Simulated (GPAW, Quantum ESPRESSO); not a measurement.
## F K ELNES/XANES of CdF2 (Fm-3m) from DFT

Aim: the F K edge of CdF2 (Fm-3m) by two routes, a Lanczos recursion (XSpectra) and a sum over empty bands (GPAW), to see which features are robust.

Main program and level: Quantum ESPRESSO 7.5; core-hole supercells, plane-wave PAW PBE (first program; GPAW 26.7.0 follows as the second).

Report form: the programs' logs are mostly left out.

## (1) The starting structure

The structure is cubic, space group Fm-3m (No. 225). Conventional cell: a = 5.388 Å, b = 5.388 Å, c = 5.388 Å, α = 90.00°, β = 90.00°, γ = 90.00°. Nearest to Cd lie 8 F at 2.33 Å. Nearest to F lie 4 Cd at 2.33 Å. Farther neighbours and most contacts between anions are not listed.

## (2) Ground state of the crystal (Quantum ESPRESSO)

The ground state comes first: it tells whether the system has a gap, which decides how the excited electron is treated.

scf.in

```
&control
   calculation='scf', prefix='x', pseudo_dir='../pp', outdir='tmp', tprnfor=.true.
/
&system
   ibrav=0, nat=3, ntyp=3, nbnd=17
   ecutwfc=57, ecutrho=560
   occupations='smearing', smearing='mv', degauss=0.015
/
&electrons
   conv_thr=3.0e-08, electron_maxstep=120
   mixing_beta=0.5
/
ATOMIC_SPECIES
Cd 1.0 Cd.pbe-n-kjpaw.UPF
F3 1.0 F.pbe-n-kjpaw.UPF
F 1.0 F.pbe-n-kjpaw.UPF
CELL_PARAMETERS angstrom
  0.00000000 2.69400000 2.69400000
  2.69400000 0.00000000 2.69400000
  2.69400000 2.69400000 0.00000000
ATOMIC_POSITIONS crystal
Cd   0.00000000 0.00000000 0.00000000
F3   0.75000000 0.75000000 0.75000000
F    0.25000000 0.25000000 0.25000000
K_POINTS automatic
9 9 9 0 0 0
```

Cd.pbe-n-kjpaw.ld1.in

```
&input
   title='Cd', zed=48., rel=1, iswitch=3, dft='PBE',
   config='[Kr] 5s2 5p0.5 4d9.5'
/
&inputp
   file_pseudopw='Cd.pbe-n-kjpaw.UPF', author='',
   lpaw=.true.,
   pseudotype=3,
   lloc=-1,
   rcloc=2.4,
   which_augfun='PSQ',
   rmatch_augfun_nc=.true.,
   nlcc=.true.,
   new_core_ps=.true.,
   rcore=1.8,
   tm=.true.,
   lgipaw_reconstruction=.true., use_paw_as_gipaw=.true.
/
6
5S  1  0  2.00  0.00  1.60  2.30  0.0
5S  1  0  0.00  6.00  1.60  2.30  0.0
5P  2  1  0.50  0.00  1.60  2.30  0.0
5P  2  1  0.00  8.00  1.60  2.30  0.0
4D  3  2  9.50  0.00  0.75  1.80  0.0
4D  3  2  0.00  4.30  0.75  1.80  0.0
```

F.pbe-n-kjpaw.ld1.in

```
&input
   title='F', zed=9., rel=1, iswitch=3, dft='PBE',
   config='[He] 2s2 2p5'
/
&inputp
   file_pseudopw='F.pbe-n-kjpaw.UPF', author='',
   lpaw=.true.,
   pseudotype=3,
   lloc=-1,
   rcloc=0.9,
   which_augfun='PSQ',
   rmatch_augfun_nc=.true.,
   nlcc=.true.,
   new_core_ps=.true.,
   rcore=0.7,
   tm=.true.,
   lgipaw_reconstruction=.true., use_paw_as_gipaw=.true.
/
4
2S  1  0  2.00  0.00  1.00  1.30  0.0
2S  1  0  0.00  0.40  1.00  1.30  0.0
2P  2  1  5.00  0.00  0.90  1.40  0.0
2P  2  1  0.00  0.15  0.90  1.40  0.0
```

Launch:

```sh
$ OMP_NUM_THREADS=1 mpirun --oversubscribe --bind-to none -np 4 pw.x -nk 4 -in scf.in > scf.out
```

Wall time 7.9 s (4 MPI ranks of Arm Neoverse V2, shared host); peak memory 0.13 GiB; 31 s of CPU time.

Absorbing atoms carry a label of their own (element plus a letter or digit), as the spectrum program needs them as separate species.

The mesh shows a gap of 3.10 eV, so the hole is first treated in a charged cell, without the excited electron.

## (3) Spectrum without a core hole, F atom 2 (Quantum ESPRESSO)

Without a hole the spectrum is the empty density of states of the right symmetry on the absorber, weighted by matrix elements. It needs only the small cell and serves as the baseline.

The absorber has 4 Cd at 2.33 Å (tetrahedral, site symmetry -43m).

xspectra.in

```
&input_xspectra
   calculation='xanes_dipole', edge='K'
   prefix='x', outdir='tmp', xiabs=2, xe0=6.2925
   xonly_plot=.false., x_save_file='xanes.sav'
   xniter=3000, xcheck_conv=20, xerror=0.005
   xcoordcrys=.false., xepsilon(1)=1, xepsilon(2)=0, xepsilon(3)=0
/
&plot
   xnepoint=413, xemin=-10, xemax=45, terminator=.true., cut_occ_states=.true.
   xgamma=0.4
/
&pseudos
   filecore='../F.wfc'
/
&cut_occ
   cut_desmooth=0.1, cut_stepl=0.05, cut_stepu=0.05, cut_ierror=1e-5
/
7 7 7 0 0 0
```

Launch:

```sh
$ OMP_NUM_THREADS=1 mpirun --oversubscribe --bind-to none -np 4 xspectra.x -nk 4 -in xspectra.in > xspectra.out
```

It took 21 s on 4 MPI ranks; peak memory 0.11 GiB; 85 s of CPU time.

The F K spectrum, F atom 2, no core hole (energy from the lowest empty level; intensity scaled to a mean of 1 over the first 20 eV; the points at xe0, where the cut of filled states can leave a spike, are interpolated):

| E (eV) | intensity |
| --- | --- |
| -2.0 | 0.03 |
| -1.4 | 0.04 |
| -0.8 | 0.05 |
| -0.2 | 0.07 |
| 0.4 | 0.12 |
| 1.0 | 0.19 |
| 1.6 | 0.32 |
| 2.2 | 0.53 |
| 2.8 | 0.67 |
| 3.4 | 1.12 |
| 4.0 | 1.53 |
| 4.6 | 1.83 |
| 5.2 | 0.95 |
| 5.8 | 0.56 |
| 6.4 | 0.92 |
| 7.0 | 1.57 |
| 7.6 | 1.10 |
| 8.2 | 0.90 |
| 8.8 | 0.95 |
| 9.4 | 1.23 |
| 10.0 | 1.94 |
| 10.6 | 2.24 |
| 11.2 | 2.21 |
| 11.8 | 1.15 |
| 12.4 | 0.72 |
| 13.0 | 0.64 |
| 13.6 | 0.44 |
| 14.2 | 0.37 |
| 14.8 | 0.48 |
| 15.4 | 0.74 |
| 16.0 | 0.74 |
| 16.6 | 0.62 |
| 17.2 | 0.61 |
| 17.8 | 0.88 |
| 18.4 | 1.22 |
| 19.0 | 1.58 |
| 19.6 | 1.82 |
| 20.2 | 1.83 |
| 20.8 | 1.52 |
| 21.4 | 1.06 |
| 22.0 | 0.91 |
| 22.6 | 0.59 |
| 23.2 | 0.51 |
| 23.8 | 0.39 |
| 24.4 | 0.43 |
| 25.0 | 0.39 |
| 25.6 | 0.35 |
| 26.2 | 0.32 |
| 26.8 | 0.41 |
| 27.4 | 0.58 |
| 28.0 | 0.68 |
| 28.6 | 0.62 |
| 29.2 | 0.60 |
| 29.8 | 0.68 |
| 30.4 | 0.45 |
| 31.0 | 0.45 |
| 31.6 | 0.52 |

Main maxima below 24 eV (height): 4.5 eV (1.88), 7.1 eV (1.60), 11.1 eV (2.25), 15.7 eV (0.77) and 20.0 eV (1.92). A K edge sees empty p states on the absorber.

## (4) Another broadening

The final state's lifetime shortens with energy, so measured features broaden above the edge; the saved Lanczos coefficients are redrawn with a width that grows.

xspectra_plot.in

```
&input_xspectra
   calculation='xanes_dipole', edge='K'
   prefix='x', outdir='tmp', xiabs=2, xe0=6.2925
   xonly_plot=.true., x_save_file='xanes.sav'
   xniter=3000, xcheck_conv=20, xerror=0.005
   xcoordcrys=.false., xepsilon(1)=1, xepsilon(2)=0, xepsilon(3)=0
/
&plot
   xnepoint=413, xemin=-10, xemax=45, terminator=.true., cut_occ_states=.true.
   gamma_mode='variable', gamma_energy(1)=4, gamma_energy(2)=25, gamma_value(1)=0.3, gamma_value(2)=2.5
/
&pseudos
   filecore='../F.wfc'
/
&cut_occ
   cut_desmooth=0.1, cut_stepl=0.05, cut_stepu=0.05, cut_ierror=1e-5
/
7 7 7 0 0 0
```

Launch:

```sh
$ OMP_NUM_THREADS=1 xspectra.x -in xspectra_plot.in > xspectra_plot.out
```

The job ended after 3.1 s (1 MPI rank; peak memory 0.05 GiB).

With a Lorentzian half width 0.3 eV up to 4 eV, rising linearly to 2.5 eV at 25 eV (counted from xe0, 1.5 eV below the zero used here), the maxima are 2.2 eV (0.57), 4.3 eV (1.80), 7.1 eV (1.28), 10.5 eV (1.67) and 19.6 eV (1.19).

## (5) Supercell without a hole, the energy reference (Quantum ESPRESSO)

The photon energy needs a difference of total energies, so the cell and mesh of the coming hole run are first run without a hole.

scf.in

```
&control
   calculation='scf', prefix='x', pseudo_dir='../pp', outdir='tmp', tprnfor=.true.
/
&system
   ibrav=0, nat=18, ntyp=2, nbnd=82
   ecutwfc=57, ecutrho=560
   occupations='fixed'
/
&electrons
   conv_thr=1.8e-07, electron_maxstep=120
   mixing_beta=0.5
/
ATOMIC_SPECIES
Cd 1.0 Cd.pbe-n-kjpaw.UPF
F 1.0 F.pbe-n-kjpaw.UPF
CELL_PARAMETERS angstrom
  -2.69400000 -2.69400000 -5.38800000
  -2.69400000 -2.69400000 5.38800000
  -2.69400000 5.38800000 2.69400000
ATOMIC_POSITIONS crystal
Cd   0.00000000 0.00000000 0.00000000
Cd   0.66666667 0.00000000 0.33333333
Cd   0.50000000 0.50000000 0.00000000
Cd   0.33333333 0.00000000 0.66666667
Cd   0.16666667 0.50000000 0.33333333
Cd   0.83333333 0.50000000 0.66666667
F    0.87500000 0.62500000 0.00000000
F    0.54166667 0.62500000 0.33333333
F    0.37500000 0.12500000 0.00000000
F    0.20833333 0.62500000 0.66666667
F    0.04166667 0.12500000 0.33333333
F    0.70833333 0.12500000 0.66666667
F    0.62500000 0.87500000 0.00000000
F    0.29166667 0.87500000 0.33333333
F    0.12500000 0.37500000 0.00000000
F    0.95833333 0.87500000 0.66666667
F    0.79166667 0.37500000 0.33333333
F    0.45833333 0.37500000 0.66666667
K_POINTS automatic
4 3 4 0 0 0
```

Launch:

```sh
$ OMP_NUM_THREADS=1 mpirun --oversubscribe --bind-to none -np 4 pw.x -nk 4 -in scf.in > scf.out
```

Wall time 2.6 min (4 MPI ranks); peak memory 0.58 GiB.

Reference energy: -946065.091 eV with the cores included.

## (6) The atom with a core hole (Quantum ESPRESSO)

The frozen core must hold the hole, so the absorber gets a data set of its own.

F.pbe-n-kjpaw-1sch.ld1.in

```
&input
   title='F', zed=9., rel=1, iswitch=3, dft='PBE',
   config='1s1 2s2 2p6'
/
&inputp
   file_pseudopw='F.pbe-n-kjpaw-1sch.UPF', author='',
   lpaw=.true.,
   pseudotype=3,
   lloc=-1,
   rcloc=0.9,
   which_augfun='PSQ',
   rmatch_augfun_nc=.true.,
   nlcc=.true.,
   new_core_ps=.true.,
   rcore=0.7,
   tm=.true.,
   zval=8,
   lgipaw_reconstruction=.true., use_paw_as_gipaw=.true.
/
4
2S  1  0  2.00  0.00  1.00  1.30  0.0
2S  1  0  0.00  0.40  1.00  1.30  0.0
2P  2  1  6.00  0.00  0.90  1.40  0.0
2P  2  1  0.00  0.15  0.90  1.40  0.0
```

Launch:

```sh
$ ld1.x < F.pbe-n-kjpaw-1sch.ld1.in > F.pbe-n-kjpaw-1sch.ld1.out
```

Elapsed: 0.62 s, on 1 MPI rank; peak memory 0.12 GiB.

Removing the core electron and adding it to the valence shell costs the free atom 685.1 eV.

## (7) Supercell with FCH, F atom 2 (Quantum ESPRESSO)

The holes are 6.6 Å apart. The excited electron is left out and a uniform background balances the charge.

Edit scf.in of step 5 so:

```diff
@@ -4,5 +4,6 @@
 &system
-   ibrav=0, nat=18, ntyp=2, nbnd=82
+   ibrav=0, nat=18, ntyp=3, nbnd=82
    ecutwfc=57, ecutrho=560
    occupations='fixed'
+   tot_charge=1
 /
@@ -14,2 +15,3 @@
 Cd 1.0 Cd.pbe-n-kjpaw.UPF
+F0 1.0 F.pbe-n-kjpaw-1sch.UPF
 F 1.0 F.pbe-n-kjpaw.UPF
@@ -26,3 +28,3 @@
 Cd   0.83333333 0.50000000 0.66666667
-F    0.87500000 0.62500000 0.00000000
+F0   0.87500000 0.62500000 0.00000000
 F    0.54166667 0.62500000 0.33333333
```

Launch:

```sh
$ OMP_NUM_THREADS=1 mpirun --oversubscribe --bind-to none -np 4 pw.x -nk 4 -in scf.in > scf.out
```

The job ended after 2.3 min (4 MPI ranks; peak memory 0.59 GiB).

Energy with the hole: -945380.690 eV, cores included.

## (8) Spectrum with FCH, F atom 2 (Quantum ESPRESSO)

The Lanczos recursion gives the spectrum without computing empty bands; each polarisation needs a run of its own on the full k mesh. xe0 is set between filled and empty states, and states below it are cut. The file of filecore holds the core orbital, taken from the hole-free data set.

Edit xspectra.in of step 3 so:

```diff
@@ -2,3 +2,3 @@
    calculation='xanes_dipole', edge='K'
-   prefix='x', outdir='tmp', xiabs=2, xe0=6.2925
+   prefix='x', outdir='tmp', xiabs=2, xe0=6.3548
    xonly_plot=.false., x_save_file='xanes.sav'
@@ -17,2 +17,2 @@
 /
-7 7 7 0 0 0
+4 4 4 0 0 0
```

xspectra_1.in, as its differences from xspectra.in of step 8:

```diff
@@ -5,3 +5,3 @@
    xniter=3000, xcheck_conv=20, xerror=0.005
-   xcoordcrys=.false., xepsilon(1)=1, xepsilon(2)=0, xepsilon(3)=0
+   xcoordcrys=.false., xepsilon(1)=0, xepsilon(2)=0, xepsilon(3)=1
 /
```

Launch:

```sh
$ OMP_NUM_THREADS=1 mpirun --oversubscribe --bind-to none -np 4 xspectra.x -nk 4 -in xspectra.in > xspectra.out
```

Wall time 3.1 min (4 MPI ranks); peak memory 0.42 GiB.

The F K spectrum, F atom 2, full core hole (charged cell) (energy from the lowest empty level; intensity scaled to a mean of 1 over the first 20 eV; the points at xe0, where the cut of filled states can leave a spike, are interpolated):

| E (eV) | intensity |
| --- | --- |
| -2.0 | 0.03 |
| -1.5 | 0.04 |
| -1.0 | 0.05 |
| -0.5 | 0.06 |
| 0.0 | 0.07 |
| 0.5 | 0.11 |
| 1.0 | 0.15 |
| 1.5 | 0.24 |
| 2.0 | 0.39 |
| 2.5 | 0.61 |
| 3.0 | 1.04 |
| 3.5 | 1.60 |
| 4.0 | 1.86 |
| 4.5 | 1.28 |
| 5.0 | 0.81 |
| 5.5 | 0.51 |
| 6.0 | 0.61 |
| 6.5 | 1.14 |
| 7.0 | 1.56 |
| 7.5 | 1.23 |
| 8.0 | 0.92 |
| 8.5 | 1.01 |
| 9.0 | 1.33 |
| 9.5 | 1.71 |
| 10.0 | 2.05 |
| 10.5 | 1.66 |
| 11.0 | 1.26 |
| 11.5 | 0.88 |
| 12.0 | 0.58 |
| 12.5 | 0.49 |
| 13.0 | 0.44 |
| 13.5 | 0.38 |
| 14.0 | 0.39 |
| 14.5 | 0.47 |
| 15.0 | 0.69 |
| 15.5 | 0.98 |
| 16.0 | 0.97 |
| 16.5 | 0.88 |
| 17.0 | 0.92 |
| 17.5 | 1.10 |
| 18.0 | 1.62 |
| 18.5 | 1.99 |
| 19.0 | 1.95 |
| 19.5 | 1.54 |
| 20.0 | 1.23 |
| 20.5 | 1.12 |
| 21.0 | 0.95 |
| 21.5 | 0.69 |
| 22.0 | 0.58 |
| 22.5 | 0.54 |
| 23.0 | 0.46 |
| 23.5 | 0.42 |
| 24.0 | 0.41 |
| 24.5 | 0.36 |
| 25.0 | 0.37 |
| 25.5 | 0.41 |
| 26.0 | 0.43 |
| 26.5 | 0.54 |
| 27.0 | 0.69 |
| 27.5 | 0.71 |
| 28.0 | 0.81 |
| 28.5 | 0.97 |
| 29.0 | 0.97 |
| 29.5 | 0.91 |
| 30.0 | 0.76 |
| 30.5 | 0.68 |
| 31.0 | 0.71 |
| 31.5 | 0.80 |
| 32.0 | 1.10 |

Main maxima below 24 eV (height): 3.9 eV (1.87), 7.0 eV (1.56), 10.1 eV (2.05), 15.7 eV (1.02) and 18.6 eV (2.01). 

The hole costs E(hole) − E(ground) = 684.40 eV, and the lowest empty level of the hole cell lies at 7.77 eV, which puts the zero at 692.18 eV. One term is added: -9.97 eV, since the hole is spin-paired here and a spin-polarised one costs that much less in the free atom (computed apart). The photon energy is then 682.21 eV. The functional and the charged cell's background leave an error of a few eV in such absolute values.

## (9) Another broadening

Edit xspectra_plot.in of step 4 so:

```diff
@@ -2,3 +2,3 @@
    calculation='xanes_dipole', edge='K'
-   prefix='x', outdir='tmp', xiabs=2, xe0=6.2925
+   prefix='x', outdir='tmp', xiabs=2, xe0=6.3548
    xonly_plot=.true., x_save_file='xanes.sav'
@@ -17,2 +17,2 @@
 /
-7 7 7 0 0 0
+4 4 4 0 0 0
```

Launch:

```sh
$ OMP_NUM_THREADS=1 xspectra.x -in xspectra_plot.in > xspectra_plot.out
```

Wall time 2.3 s (1 MPI rank); peak memory 0.05 GiB.

With a Lorentzian half width 0.3 eV up to 4 eV, rising linearly to 2.5 eV at 25 eV (counted from xe0, 1.4 eV below the zero used here), the maxima are 3.9 eV (1.93), 7.0 eV (1.33), 9.8 eV (1.54) and 18.6 eV (1.26).

## (10) Supercell with XCH, F atom 2 (Quantum ESPRESSO)

The holes are 6.6 Å apart. The excited electron is kept in the cell, where it fills the lowest empty states and screens the hole.

Changed against the first core-hole run: core hole to XCH.

Edit scf.in of step 7 so:

```diff
@@ -4,6 +4,5 @@
 &system
-   ibrav=0, nat=18, ntyp=3, nbnd=82
+   ibrav=0, nat=18, ntyp=3, nbnd=97
    ecutwfc=57, ecutrho=560
-   occupations='fixed'
-   tot_charge=1
+   occupations='smearing', smearing='gaussian', degauss=0.003
 /
```

Launch:

```sh
$ OMP_NUM_THREADS=1 mpirun --oversubscribe --bind-to none -np 4 pw.x -nk 4 -in scf.in > scf.out
```

It took 2.5 min on 4 MPI ranks; peak memory 0.6 GiB.

Energy with the hole: -945371.813 eV, cores included.

## (11) Excitation energy, F atom 2 (Quantum ESPRESSO)

With the excited electron kept in the cell the system stays neutral, and the energy difference is an excitation energy by itself. In a small cell that electron takes up a good share of the lowest empty band, or all of one, which shifts the value from the true onset.

The total-energy difference is 693.28 eV. With the free-atom term of -9.97 eV for this edge, the photon energy is 683.31 eV.

## (12) The field without a hole (GPAW)

The second program starts from its own ground state, on the same cell and functional.

scf.py

```python
import numpy as np
from ase import Atoms
from ase.parallel import parprint, paropen
from gpaw import GPAW, PW, FermiDirac, Mixer, MixerDif, setup_paths
from gpaw.test import gen
setup_paths.insert(0, '.')
gen('F', name='nch1s', xcname='PBE', corehole=(1, 0, 0), write_xml=True)
from gpaw.mpi import world
world.barrier()

atoms = Atoms('CdF2',
    cell=[[0, 2.694, 2.694],
     [2.694, 0, 2.694],
     [2.694, 2.694, 0]],
    scaled_positions=[[0, 0, 0],
     [0.75, 0.75, 0.75],
     [0.25, 0.25, 0.25]],
    pbc=True)
atoms.calc = calc = GPAW(legacy_gpaw=True, mode=PW(500, force_complex_dtype=True), xc='PBE', setups={1: 'nch1s'},
    kpts={'size': (8, 8, 8), 'gamma': True}, occupations=FermiDirac(0.05),
    charge=0, mixer=Mixer(0.1, 5, 50), maxiter=150,
    convergence={'density': 0.0001, 'eigenstates': 1e-6}, txt='scf.txt')
energy = atoms.get_potential_energy() + calc.get_reference_energy()
ef = calc.get_fermi_level()
out = dict(energy=energy, fermi=ef, forces=atoms.get_forces().tolist())
parprint(f'all-electron energy {energy:.4f} eV, Fermi level {ef:.4f} eV')
ev = np.array([[calc.get_eigenvalues(k, s) for k in range(len(calc.get_ibz_k_points()))] for s in range(calc.get_number_of_spins())])
out['homo'], out['lumo'], out['counts'] = ev[ev < ef].max(), ev[ev > ef].min(), sorted(set((ev < ef).sum((0, 2)).tolist()))
out['filled'] = (ev[:, 0] < ef).sum(1).tolist()
import json
with paropen('out.json', 'w') as f:
    json.dump(out, f)
```

Launch:

```sh
$ OMP_NUM_THREADS=1 mpirun -n 4 gpaw python scf.py
```

The mesh shows a gap of 3.07 eV, so the hole is first treated in a charged cell, without the excited electron.

## (13) Spectrum without a core hole,  (GPAW)

Without a hole the spectrum is the empty density of states of the right symmetry on the absorber, weighted by matrix elements. It needs only the small cell and serves as the baseline. The data set with a hole of occupation 0 only carries the core orbital.

xas.py

```python
import numpy as np
from ase import Atoms
from ase.parallel import parprint, paropen
from gpaw import GPAW, PW, FermiDirac, Mixer, MixerDif, setup_paths
from gpaw.test import gen
setup_paths.insert(0, '.')
gen('F', name='nch1s', xcname='PBE', corehole=(1, 0, 0), write_xml=True)
from gpaw.mpi import world
world.barrier()

atoms = Atoms('CdF2',
    cell=[[0, 2.694, 2.694],
     [2.694, 0, 2.694],
     [2.694, 2.694, 0]],
    scaled_positions=[[0, 0, 0],
     [0.75, 0.75, 0.75],
     [0.25, 0.25, 0.25]],
    pbc=True)
atoms.calc = calc = GPAW(legacy_gpaw=True, mode=PW(500, force_complex_dtype=True), xc='PBE', setups={1: 'nch1s'},
    kpts={'size': (8, 8, 8), 'gamma': True}, occupations=FermiDirac(0.02),
    charge=0, mixer=Mixer(0.1, 5, 50), maxiter=150,
    convergence={'density': 0.0001, 'eigenstates': 1e-6}, txt='scf.txt')
energy = atoms.get_potential_energy() + calc.get_reference_energy()
ef = calc.get_fermi_level()
out = dict(energy=energy, fermi=ef, forces=atoms.get_forces().tolist())
parprint(f'all-electron energy {energy:.4f} eV, Fermi level {ef:.4f} eV')
ev = np.array([[calc.get_eigenvalues(k, s) for k in range(len(calc.get_ibz_k_points()))] for s in range(calc.get_number_of_spins())])
out['homo'], out['lumo'], out['counts'] = ev[ev < ef].max(), ev[ev > ef].min(), sorted(set((ev < ef).sum((0, 2)).tolist()))
out['filled'] = (ev[:, 0] < ef).sum(1).tolist()

from ase.units import Ha
from gpaw.xas import dipole_matrix_elements
nb = int(calc.get_number_of_electrons() / 2) + 27
top = nb
nscf = calc.fixed_density(kpts={'size': (5, 5, 5), 'gamma': True},
    convergence={'eigenstates': 1.0}, txt='nscf.txt')
nscf.diagonalize_full_hamiltonian(nbands=nb)
cell = atoms.cell.array
ops = [cell.T @ U.T @ np.linalg.inv(cell.T) for U in nscf.wfs.kd.symmetry.op_scc]
filled = [13]  # bands filled in the ground state, by spin
E = np.arange(-25, 34, 0.1)
fwhm = np.interp(E, [4, 25], [0.9, 3.5])
Y, X, zero, highest = 0, 0, 1e9, 1e9
for spin in range(nscf.get_number_of_spins()):
    wfs = nscf.wfs
    A = dipole_matrix_elements(wfs.setups[1])
    eps = np.zeros((wfs.kd.nibzkpts, nb))
    d = np.zeros((3, A.shape[1], wfs.kd.nibzkpts, nb), complex)
    for kpt in wfs.kpt_u:
        if kpt.s == spin and 1 in kpt.P_ani:
            eps[kpt.k] = kpt.eps_n * Ha
            d[:, :, kpt.k] = (kpt.weight * wfs.nspins / 2) ** 0.5 * np.inner(A, kpt.P_ani[1])
    world.sum(eps)
    world.sum(d)
    T = np.einsum('amkn,bmkn->abkn', d, d.conj()).real
    T = sum(np.einsum('ai,ijkn,bj->abkn', R, T, R) for R in ops) / len(ops)
    empty = np.ones_like(eps, bool) & (np.arange(nb) >= filled[spin])
    zero, highest = min(zero, eps[empty].min()), min(highest, eps[:, top - 1].min())
    lines = [(eps, T, empty)] if spin == 0 else lines + [(eps, T, empty)]
for eps, T, empty in lines:
    f = np.einsum('aakn->akn', T).reshape(3, -1)
    x = eps.ravel() - zero
    w = np.interp(x, E, fwhm) / 2.35482
    g = np.exp(-0.5 * ((E[:, None] - x) / w) ** 2) / (w * (2 * np.pi) ** 0.5)
    Y = Y + (f * empty.ravel()) @ g.T
    X = X + (f * ~empty.ravel()) @ g.T
out.update(E=E.round(2).tolist(), xas=Y.tolist(), xes=X.tolist(), zero=zero, valid=highest - zero, nk=len(eps), nb=nb)
for i in range(0, len(E), 10):
    parprint(f'{E[i]:7.2f}', *(f'{v:10.3e}' for v in Y[:, i]))
import json
with paropen('out.json', 'w') as f:
    json.dump(out, f)
```

Launch:

```sh
$ OMP_NUM_THREADS=1 mpirun -n 4 gpaw python xas.py
```

The run ended with an error.

The program stopped, so this step gives no result.

(Continued in part 2 of 2.)

[Logs are printed without paths, hosts, clocks, repeated set-up lines and the standing remarks that a program may print on its own settings, such as how far it seeks lower states.]

[Hosts, paths, dates, database ids (printed as entryN), source tags and the programs' standing remarks are cut or masked in the printed files.]

[Lists of maxima count a maximum above −3 eV only where it reaches 4 % of the highest in the window and stands out from its surroundings by 2 % of it (1.5 % where it reaches 55 %); shoulders and weaker maxima are passed over, and of the rest the first, up to two pre-edge ones and the few strongest are named.]
